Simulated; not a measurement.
# Scatterers in a linear Au chain, part 2 of 5

Which defect blocks the current most, and in which spin?

DFT PBE, plane waves, PAW; relaxation of a chain's period (the session's first sound run).

So far. Step 2 (The relaxed wire): The cell's length comes to 2.581 Å with no moment.

## Step 3: The wire at its relaxed period

This step: DFT PBE, plane waves, PAW; channels and complex bands of a perfect chain.

At the relaxed period the Bloch states of the perfect chain are found at each energy: those that move forward count the open channels, and those that decay describe how a disturbance dies away inside the wire itself. An energy step of 0.035 eV is under the 0.039 eV that the program asks for its thermal average at 300 K.

File input.yaml:

```yaml
crystal:
  lattice:
    - [7.5, 0.0, 0.0]
    - [0.0, 7.5, 0.0]
    - [0.0, 0.0, 2.5813612836]
  atoms:
    - { symbol: Au, position: [0.5, 0.5, 0.0] }
kpoints:
  mp_grid: { grid: [1, 1, 31] }
scf:
  occupations: { method: fermi_dirac, width: 0.05 }
hamiltonian:
  xc: pbe
output:
  transmission:
    e_range: [-2, 2]
    de: 0.035
    kmesh: [1, 1]
    reduced_basis: true
    leads: [[0, 0]]
```

The run is started by

```bash
$ dft run input.yaml --threads 4 --pin off --max-ram 8192MiB --backend cpu --events-out ev --progress --plain --runs-dir out
```

Numbers of over 12 decimals in the logs are rounded to 6 here.

The program printed:

```text
[...]
Crystal: 1 atoms, lattice volume = 145.202 Å³
Basis set: ecut = 420 eV, 2857 PW (Γ)
Bands: 14, of which v1, the nominal top of the filled ones, is band 10 counted from 1 (9 counted from 0)
Symmetry: 16 space group operations
[...]
k-points: 16 of 31
[...]
SCF iter   1: F=—  HF=-13147.859855 eV  |F-HF|=—  |Δ(HF+E_count)|=         —  Δρ=2.89e-3  dr2=1.33e-2  ethr=1.77e-3  ⟨swp⟩=5.9  Hψ=1248  notcnv=0
[...]
SCF iter   6: F=-13147.859193 eV  HF=-13147.859193 eV  |F-HF|=2.26e-10  |Δ(HF+E_count)|=   2.60e-8  Δρ=6.68e-7  dr2=3.69e-10  ethr=2.56e-10  ⟨swp⟩=3.4  Hψ=829  notcnv=0
SCF 1 converged in 6 iterations: F = -13147.859193 eV  dr2 = 3.69e-10
[...]
transmission: 4 of 24 steps passed
transmission: 8 of 24 steps passed
[...]
transmission: 24 of 24 steps passed
SCF converged after 6 iterations
Free energy (F): -13147.859193 eV
[...]
Internal energy: -13147.845111 eV  (E = F + TS)
E sigma→0 (E₀):  -13147.852152 eV
Entropy (-TS):   -0.014081 eV (-14.081 meV/atom)
Fermi energy:    -3.466667 eV
[...]
--- Band table (eV; the first three rows and the last of 16) ---
  k-point 0: bands = [... 6 lower, -4.9034, -4.5548, -3.5020, -3.5020, 0.8307, 0.8307, 2.4630, 3.8536]
  k-point 1: bands = [... 6 lower, -4.8980, -4.5411, -3.5482, -3.5482, 0.8793, 0.8793, 2.4854, 3.8759]
  k-point 2: bands = [... 6 lower, -4.8820, -4.5000, -3.6799, -3.6799, 1.0191, 1.0191, 2.5525, 3.9427]
  k-point 15: bands = [... 6 lower, -4.3476, -4.3468, -3.6414, 1.1885, 3.2917, 6.2637, 6.2637, 7.6448]
--- Transmission ---
  basis      : 497 plane waves across, 4 finite elements along
  points     : 1, standing for a mesh of 1 x 1
  filling    : by the input's occupations and mesh, since the crystals that have channels conduct as metals do. If one of these is a semiconductor, that mesh has misplaced its level
  energies   : 115 from -2.000000 to 1.990000 eV about the Fermi level, 0.035000 eV apart; the leads are filled to 0.000000 eV, and channels, transmission and decay are at -0.005000 eV
  crystal 0  : Au1, at the sites [0, 0], period 2.5814 Å: whole cells are its period
    offset         : up to 0.0000 Å between an atom of the period and one for which it stands
    filled         : 27.3 meV over the level at which it is neutral
    channels       : 1.000000e0 a spin
    conductance    : 1.9367e14 S/m² at 300 K; may be off by some 0.1 % by where its bands' edges are placed, 31.4 % from the distance to neutral
```

It took 10 s on 4 threads of Arm Neoverse V1, shared host; peak memory 0.44 GiB; 35 s of CPU time.

Reading the cycles: dr2 is the Hartree energy of the density residual (eV), the measure of convergence; HF is the Harris–Foulkes estimate of the energy, which meets the free energy F at convergence.

This step gave:

| Item | Value |
| --- | --- |
| energy at zero smearing | -13147.8522 eV |
| channels at the energy nearest the Fermi level, one spin | 1 |
| conductance of the lead as this run defines it | 1.406 G₀ |
| band gap | 0 eV |

The open channels of the lead, one spin by energy, zero at the Fermi level:

energy (eV), open channels of the lead, one spin and a bar from the least value:
```
    -2.00       3.00 ############
    -1.90       3.00 ############
    -1.79       3.00 ############
    -1.69       3.00 ############
    -1.58       3.00 ############
    -1.48       3.00 ############
    -1.37       5.00 ########################
    -1.23       5.00 ########################
    -1.12       5.00 ########################
    -1.02       6.00 ##############################
    -0.92       6.00 ##############################
    -0.81       4.00 ##################
    -0.70       4.00 ##################
    -0.60       4.00 ##################
    -0.49       4.00 ##################
    -0.39       4.00 ##################
    -0.28       4.00 ##################
    -0.18       4.00 ##################
    -0.07       3.00 ############
    -0.01       1.00 
     0.07       1.00 
     0.17       1.00 
     0.28       1.00 
     0.38       1.00 
     0.48       1.00 
     0.59       1.00 
     0.69       1.00 
     0.80       1.00 
     0.91       1.00 
     1.01       1.00 
     1.11       1.00 
     1.22       1.00 
     1.36       1.00 
     1.47       1.00 
     1.57       1.00 
     1.68       1.00 
     1.78       1.00 
     1.89       1.00 
     1.99       1.00
```

The slowest values at each energy, most degenerate partners merged, listed up to 1.5 1/Å. Table of Im kz of the slowest decaying states by energy, zero at the Fermi level:

```csv
energy (eV),decay 1 (Å⁻¹),decay 2 (Å⁻¹),decay 3 (Å⁻¹),decay 4 (Å⁻¹)
-2.0000,0.624,0.713,0.717,1.47
-1.7550,0.538,0.557,0.561,1.45
-1.5100,0.276,0.283,0.431,1.43
-1.2650,0.281,1.41,1.43,-
-0.9850,1.38,1.41,-,-
-0.7400,0.359,0.360,1.35,1.39
-0.4950,0.561,0.561,1.33,1.36
-0.2500,0.681,0.682,1.30,1.34
-0.0050,0.0630,0.204,0.767,0.768
0.2400,0.183,0.324,0.834,0.834
0.4850,0.242,0.407,0.888,0.888
0.7650,0.288,0.480,0.938,0.938
1.0100,0.316,0.531,0.975,0.975
1.2550,0.337,0.574,1.01,1.01
1.5000,0.352,0.610,1.03,1.04
1.7450,0.361,0.641,1.06,1.06
```

By hand: the program gives 1.9367 × 10^14 S/m² over the cell's cross-section of 56.25 Å² = 5.625 × 10^-19 m², so one cell conducts 1.089 × 10^-4 S. Divided by G0 = 2e²/h = 7.748 × 10^-5 S this is 1.41 G0, a resistance of 9.18 kΩ.

At the computed energy nearest the Fermi level there are 1 channel a spin, and the thermal average gives 1.41 G₀.

## Step 4: Relaxing the junction, 15 atoms, defect NO placed at the side, top site

This step: DFT PBE, plane waves, PAW; relaxation of a junction in a chain, ends held.

System of this step: linear Au chain, NO placed at the side, top site. The cell holds 15 atoms: 13 Au, 1 N and 1 O. Cell: a = 7.500 Å, b = 7.500 Å, c = 33.558 Å, α = 90.0°, β = 90.0°, γ = 90.0°. Regions: held atoms, 7 atoms (7 Au); free atoms, 8 atoms (6 Au, 1 N and 1 O). Vacuum lies along a and b. The structure's axis is c.

8 atoms at the defect are free to relax, while 7 stay where the perfect chain has them, so that the ends still repeat as a lead.

File input.yaml:

```yaml
crystal:
  lattice:
    - [7.5, 0.0, 0.0]
    - [0.0, 7.5, 0.0]
    - [0.0, 0.0, 33.5576966872]
  atoms:
    - { symbol: Au, position: [0.5, 0.5, 0.0] }
    - { symbol: Au, position: [0.5, 0.5, 0.076923077] }
    - { symbol: Au, position: [0.5, 0.5, 0.153846154] }
    - { symbol: Au, position: [0.5, 0.5, 0.230769231] }
    - { symbol: Au, position: [0.5, 0.5, 0.307692308] }
    - { symbol: Au, position: [0.5, 0.5, 0.384615385] }
    - { symbol: Au, position: [0.5, 0.5, 0.461538462] }
    - { symbol: Au, position: [0.5, 0.5, 0.538461538] }
    - { symbol: Au, position: [0.5, 0.5, 0.615384615] }
    - { symbol: Au, position: [0.5, 0.5, 0.692307692] }
    - { symbol: Au, position: [0.5, 0.5, 0.769230769] }
    - { symbol: Au, position: [0.5, 0.5, 0.846153846] }
    - { symbol: Au, position: [0.5, 0.5, 0.923076923] }
    - { symbol: "N", position: [0.5, 0.76772, 0.461538462], spin: 0.3 }
    - { symbol: O, position: [0.5, 0.92372, 0.476438173], spin: 0.3 }
magnetization:
  spin_polarized: true
kpoints:
  mp_grid: { grid: [1, 1, 2] }
scf:
  occupations: { method: fermi_dirac, width: 0.05 }
hamiltonian:
  xc: pbe
relax:
  constraints: [{ sites: [0, 1, 2, 3, 10, 11, 12] }]
  f_tol: 0.03
  max_steps: 40
```

The program printed:

```text
[...]
Crystal: 15 atoms, lattice volume = 1887.620 Å³
Basis set: ecut = 420 eV, 36929 PW (Γ), exchange–correlation on 108×108×450 points (8 copies of the dense FFT grid, shifted against one another)
Bands: 156, of which v1, the nominal top of the filled ones, is band 129 counted from 1 (128 counted from 0)
Symmetry: 2 space group operations
[...]
k-points: 2
[...]
Starting moments: Σ|m| = 0.6 μB on 2 of 15 sites
[...]
SCF iter   1: F=—  HF=-171872.928183 eV  |F-HF|=—  |Δ(HF+E_count)|=         —  Δρ=1.43e-2 (↑1.39e-2 ↓1.43e-2)  dr2=2.94e1  dr2_m=6.72e-2  M=0.160 μB ∫|m|=0.393 μB  β_m=0.30  ethr=3.10e-3  ⟨swp⟩=6.5  Hψ=2496  notcnv=0  defer=13
[...]
SCF iter  30: F=-171869.921601 eV  HF=-171869.921602 eV  |F-HF|=2.07e-7  |Δ(HF+E_count)|=   4.60e-8  Δρ=2.27e-6 (↑2.27e-6 ↓1.88e-6)  dr2=3.17e-7  dr2_m=2.76e-8  M=0.281 μB ∫|m|=0.502 μB  ethr=4.97e-10  ⟨swp⟩=3.0  Hψ=1142  notcnv=0
SCF 1 converged in 30 iterations: F = -171869.921601 eV  dr2 = 3.17e-7
[...]
relax step   1: F+E_penalty+E_count = -171869.92160150 eV  Δ(F+E_penalty+E_count) = +0.000e0 eV  max|allowed force component| = 7.691e0 eV/Å  Δτ_max = 0.0000 Å  (30 SCF iters, dr2 threshold 2.25e-5 eV, accepted)
[...]
Starting moments: Σ|m| = 0.6 μB on 2 of 15 sites; this step starts from the density that it was given
[...]
SCF iter  16: F=-171870.752926 eV  HF=-171870.752932 eV  |F-HF|=5.93e-6  |Δ(HF+E_count)|=   4.69e-7  Δρ=6.07e-6 (↑6.07e-6 ↓5.94e-6)  dr2=7.04e-6  dr2_m=8.03e-8  M=0.124 μB ∫|m|=0.271 μB  ethr=8.24e-9  ⟨swp⟩=2.0  Hψ=1208  notcnv=0
SCF 2 converged in 16 iterations: F = -171870.752926 eV  dr2 = 7.04e-6
relax step   2: F+E_penalty+E_count = -171870.75292597 eV  Δ(F+E_penalty+E_count) = -8.313e-1 eV  max|allowed force component| = 5.427e0 eV/Å  Δτ_max = 0.1950 Å  (16 SCF iters, dr2 threshold 1.00e-4 eV, accepted)
SCF iter   1: F=—  HF=-171870.999658 eV  |F-HF|=—  |Δ(HF+E_count)|=         —  Δρ=3.70e-3 (↑3.70e-3 ↓3.38e-3)  dr2=5.46e-1  dr2_m=1.19e-2  M=0.014 μB ∫|m|=0.173 μB  β_m=0.30  ethr=2.50e-3  ⟨swp⟩=4.8  Hψ=1879  notcnv=0  defer=26
[...]
SCF iter  15: F=-171870.930632 eV  HF=-171870.930633 eV  |F-HF|=9.34e-7  |Δ(HF+E_count)|=   2.11e-6  Δρ=2.96e-6 (↑2.96e-6 ↓2.96e-6)  dr2=1.44e-6  dr2_m=1.30e-8  M=0.144 μB ∫|m|=0.299 μB  ethr=9.70e-9  ⟨swp⟩=1.0  Hψ=1196  notcnv=0
SCF 3 converged in 15 iterations: F = -171870.930632 eV  dr2 = 1.44e-6
relax step   3: F+E_penalty+E_count = -171870.93063199 eV  Δ(F+E_penalty+E_count) = -1.777e-1 eV  max|allowed force component| = 5.377e0 eV/Å  Δτ_max = 0.1948 Å  (15 SCF iters, dr2 threshold 1.00e-4 eV, accepted)
[...]
relax step   4: F+E_penalty+E_count = -171871.42712754 eV  Δ(F+E_penalty+E_count) = -4.965e-1 eV  max|allowed force component| = 3.446e0 eV/Å  Δτ_max = 0.2000 Å  (17 SCF iters, dr2 threshold 1.00e-4 eV, accepted)
[...]
relax step   5: F+E_penalty+E_count = -171871.72704979 eV  Δ(F+E_penalty+E_count) = -2.999e-1 eV  max|allowed force component| = 4.136e-1 eV/Å  Δτ_max = 0.1951 Å  (14 SCF iters, dr2 threshold 1.00e-4 eV, accepted)
[...]
relax step   6: F+E_penalty+E_count = -171871.79567535 eV  Δ(F+E_penalty+E_count) = -6.863e-2 eV  max|allowed force component| = 3.239e-1 eV/Å  Δτ_max = 0.2000 Å  (16 SCF iters, dr2 threshold 1.07e-5 eV, accepted)
[...]
relax step   7: F+E_penalty+E_count = -171871.83590300 eV  Δ(F+E_penalty+E_count) = -4.023e-2 eV  max|allowed force component| = 2.658e-1 eV/Å  Δτ_max = 0.1999 Å  (18 SCF iters, dr2 threshold 6.56e-6 eV, accepted)
[...]
relax step   8: F+E_penalty+E_count = -171871.84514382 eV  Δ(F+E_penalty+E_count) = -9.241e-3 eV  max|allowed force component| = 4.324e-2 eV/Å  Δτ_max = 0.1003 Å  (13 SCF iters, dr2 threshold 4.33e-5 eV, accepted)
SCF iter   1: F=—  HF=-171871.848898 eV  |F-HF|=—  |Δ(HF+E_count)|=         —  Δρ=7.46e-4 (↑7.19e-4 ↓7.46e-4)  dr2=1.14e-2  dr2_m=2.26e-4  M=0.150 μB ∫|m|=0.189 μB  β_m=0.30  ethr=2.08e-5  ⟨swp⟩=3.2  Hψ=1602  notcnv=0  defer=72
[...]
SCF iter  16: F=-171871.846107 eV  HF=-171871.846107 eV  |F-HF|=1.86e-9  |Δ(HF+E_count)|=  3.78e-10  Δρ=1.24e-7 (↑1.24e-7 ↓1.23e-7)  dr2=2.32e-9  dr2_m=5.92e-11  M=0.161 μB ∫|m|=0.200 μB  ethr=7.00e-12  ⟨swp⟩=2.0  Hψ=1229  notcnv=0
SCF 9 converged in 16 iterations: F = -171871.846107 eV  dr2 = 2.32e-9
relax step   9: F+E_penalty+E_count = -171871.84610715 eV  Δ(F+E_penalty+E_count) = -9.633e-4 eV  max|allowed force component| = 1.066e-2 eV/Å  Δτ_max = 0.0339 Å  (16 SCF iters, accepted)
SCF converged after 16 iterations
Magnetization: 0.1614 μB (129.0807 up, 128.9193 down)
Absolute magnetization: 0.2011 μB (∫|ρ↑−ρ↓|, with the PAW one-centre terms)
[...]
Per-site moments (μB) at R_I (Å): [(-4.400994429536825e-5, 1.064812), (-0.000365365, 1.064812), (-0.000139546, 1.064812), (-0.000525482, 1.064812), (-0.000938344, 1.091749), (-0.000784563, 1.091749), (-0.00153832, 0.860404), (-0.00184993, 1.092977), (-0.0013816, 1.091088), (-0.000409579, 1.091088), (-1.5378692182751228e-5, 1.064812), (-2.273223522158708e-5, 1.064812), (-0.000211367, 1.064812), (0.041584, 0.473653), (0.033011, 0.473653)]
Free energy (F): -171871.846107 eV
[...]
Internal energy: -171871.684520 eV  (E = F + TS)
E sigma→0 (E₀):  -171871.765314 eV
Entropy (-TS):   -0.161587 eV (-10.772 meV/atom)
Fermi energy:    -3.145311 eV
[...]
--- Forces (eV/Å), atoms counted from 1 ---
  atom   1  Au     0.00000000     0.01354344     0.01631227
  atom   2  Au     0.00000000     0.05308682    -0.04646976
  atom   3  Au     0.00000000     0.09296336     0.08230140
  atom   4  Au     0.00000000    -0.16038617     0.59709367
  atom   5  Au     0.00000000    -0.00140243     0.00020900
  atom   6  Au     0.00000000     0.00535797    -0.00097103
  atom   7  Au     0.00000000    -0.00032527     0.00489472
  atom   8  Au     0.00000000    -0.00184377    -0.00014543
  atom   9  Au     0.00000000    -0.00197891     0.00293169
  atom  10  Au     0.00000000     0.00072465    -0.00122076
  atom  11  Au     0.00000000     0.17707420    -0.61363262
  atom  12  Au     0.00000000    -0.13418594    -0.05274345
  atom  13  Au     0.00000000    -0.05132286     0.01203152
  atom  14  N      0.00000000    -0.00191489    -0.00541718
  atom  15  O      0.00000000     0.01066138     0.00480914
  max |Σ_I F_I| component: 5.16e-5 eV/Å
--- Relaxed structure (9 steps of the walk, 9 accepted, 0 SCFs on fresh bases) ---
  F+E_penalty+E_count = -171871.84610715 eV   max|allowed force component| = 1.066e-2 eV/Å
  atoms:
    - { symbol: Au, position: [0.5, 0.5, 0.0] }
    - { symbol: Au, position: [0.5, 0.5, 0.076923077] }
    - { symbol: Au, position: [0.5, 0.5, 0.153846154] }
    - { symbol: Au, position: [0.5, 0.5, 0.230769] }
    - { symbol: Au, position: [0.5, 0.588325, 0.307937] }
    - { symbol: Au, position: [0.5, 0.486209, 0.383432] }
    - { symbol: Au, position: [0.5, 0.544184, 0.463877] }
    - { symbol: Au, position: [0.5, 0.461786, 0.541903] }
    - { symbol: Au, position: [0.5, 0.528409, 0.619444] }
    - { symbol: Au, position: [0.5, 0.402602, 0.693080] }
    - { symbol: Au, position: [0.5, 0.5, 0.769231] }
    - { symbol: Au, position: [0.5, 0.5, 0.846153846] }
    - { symbol: Au, position: [0.5, 0.5, 0.923077] }
    - { symbol: N, position: [0.5, 0.820650, 0.457129] }
    - { symbol: O, position: [0.5, 0.910098, 0.484899] }
```

It took 5.5 min on 4 threads; peak memory 4.3 GiB; 21 min of CPU time.

The steps of the relaxation:

```csv
step,energy less that of the first step (eV),largest force component (eV/Å)
1,0.0000,7.6913
2,-0.8313,5.4274
3,-1.0090,5.3771
4,-1.5055,3.4461
5,-1.8054,0.4136
6,-1.8741,0.3239
7,-1.9143,0.2658
8,-1.9235,0.0432
9,-1.9245,0.0107
```

Forces are held to the 2 operations that the run works with; a distortion that breaks them can't arise in this run.

The atoms that moved most (Å):

```csv
atom,dx,dy,dz,length
Au10,0.000,-0.730,0.026,0.731
Au5,0.000,0.662,0.008,0.662
N14,0.000,0.397,-0.148,0.424
Au7,0.000,0.331,0.078,0.341
Au8,0.000,-0.287,0.115,0.309
O15,0.000,-0.102,0.284,0.302
Au9,0.000,0.213,0.136,0.253
Au6,0.000,-0.103,-0.040,0.111
```

Final coordinates:

```
Au N O
1.0
     7.50000    0.00000    0.00000
     0.00000    7.50000    0.00000
     0.00000    0.00000   33.55770
Au N O
13 1 1
Direct
  0.50000 0.50000 0.00000
  0.50000 0.50000 0.07692
  0.50000 0.50000 0.15385
  0.50000 0.50000 0.23077
  0.50000 0.58833 0.30794
  0.50000 0.48621 0.38343
  0.50000 0.54418 0.46388
  0.50000 0.46179 0.54190
  0.50000 0.52841 0.61944
  0.50000 0.40260 0.69308
  0.50000 0.50000 0.76923
  0.50000 0.50000 0.84615
  0.50000 0.50000 0.92308
  0.50000 0.82065 0.45713
  0.50000 0.91010 0.48490
```

This step gave:

```
energy at zero smearing : -171871.7653 eV
total moment            : 0.1614 μB
absolute moment         : 0.2011 μB
```

The largest force component on a free atom ends at 0.011 eV/Å, under the limit of 0.03. N ends nearest to O at 1.15 Å and Au at 2.09 Å. 2 atoms of the wire itself, hydrogen apart, moved by over 0.45 Å, up to 0.73 Å.

(Part 2 of 5 ends here.)

[Logs are printed without paths, hosts, clocks, repeated set-up lines and the standing remarks that a program may print on its own settings, such as how far it seeks lower states.]

[Hosts, paths, dates, database ids (printed as entryN), source tags and the programs' standing remarks are cut or masked in the printed files.]
